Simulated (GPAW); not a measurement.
Records of electronic-structure calculations. Some values are withheld and marked by numbers in brackets.

```cif
data_zncd3te4
_symmetry_space_group_name_H-M 'P 1'
_symmetry_Int_Tables_number 1
_cell_length_a 9.0322
_cell_length_b 9.0322
_cell_length_c 9.0322
_cell_angle_alpha 60.000
_cell_angle_beta 60.000
_cell_angle_gamma 60.000
_cell_volume 521.04
loop_
_atom_site_label
_atom_site_type_symbol
_atom_site_fract_x
_atom_site_fract_y
_atom_site_fract_z
_atom_site_occupancy
Cd1 Cd 0.00119 0.00091 0.00026 1
Te2 Te 0.12082 0.11987 0.14141 1
Zn3 Zn 0.99874 0.00003 0.50054 1
Te4 Te 0.11889 0.11955 0.61972 1
Cd5 Cd 0.99981 0.50025 0.99914 1
Te6 Te 0.14038 0.61981 0.11896 1
Cd7 Cd 0.00074 0.49964 0.49919 1
Te8 Te 0.11998 0.64097 0.61853 1
Cd9 Cd 0.50101 0.00066 0.99783 1
Te10 Te 0.62081 0.14070 0.11866 1
Cd11 Cd 0.49878 0.99935 0.49862 1
Te12 Te 0.64004 0.11990 0.61824 1
Zn13 Zn 0.49942 0.50004 0.00129 1
Te14 Te 0.61898 0.62019 0.12085 1
Cd15 Cd 0.50076 0.50003 0.50107 1
Te16 Te 0.62068 0.61946 0.64183 1
_calc_subject 'Core-hole calculation of the Te K edge in zinc-blende (ZnTe)₁₋ₓ(CdTe)ₓ at x = 0.75'
_calc_method 'X-ray absorption from dipole matrix elements to empty bands, plane-wave PAW PBE (and 2 further levels or steps)'
_calc_program 'GPAW 26.7.0'
_calc_settings_of_one_run 'absorber element Te, edge K, core hole XCH, cutoff 400 eV, 3×3×3 k-mesh, smearing width 0.04 eV, charge keyword -1 e, hole distance 9.032 Å, k mesh spectrum 3×3×3, empty bands 265, broadening Gaussian full width 9.89 eV, core width tabulated 9.89 eV'
_calc_cost '6 runs, 32 min in all on 4 MPI ranks of Arm Neoverse V1, shared host (the runs of this entry)'
_calc_absorber_and_edge 'Te K, atom 2 of the ground-state input (counted from 1)'
_calc_surroundings '[1]'
_calc_highest_intensity_below_23_ev '7.0 eV above the zero, height 1.11'
```

Fill in the bracketed values.

[1] surroundings (zinc-blende (ZnTe)1-x(CdTe)x, x = 0.75): 1 Zn at 2.65 Å and 3 Cd at 2.80 Å (distorted tetrahedral). The Te K edge of atom 2, with 1 Zn at 2.65 Å and 3 Cd at 2.80 Å (distorted tetrahedral), has its highest intensity of the first 23 eV at 7.0 eV above the zero, 1.1 times the mean level of the first 20 eV (Gaussian full width 9.89 eV).

[Logs are printed without paths, hosts, clocks, repeated set-up lines and the standing remarks that a program may print on its own settings, such as how far it seeks lower states.]

[Hosts, paths, dates, database ids (printed as entryN), source tags and the programs' standing remarks are cut or masked in the printed files.]

[Lists of maxima count a maximum above −3 eV only where it reaches 4 % of the highest in the window and stands out from its surroundings by 2 % of it (1.5 % where it reaches 55 %); shoulders and weaker maxima are passed over, and of the rest the first, up to two pre-edge ones and the few strongest are named.]
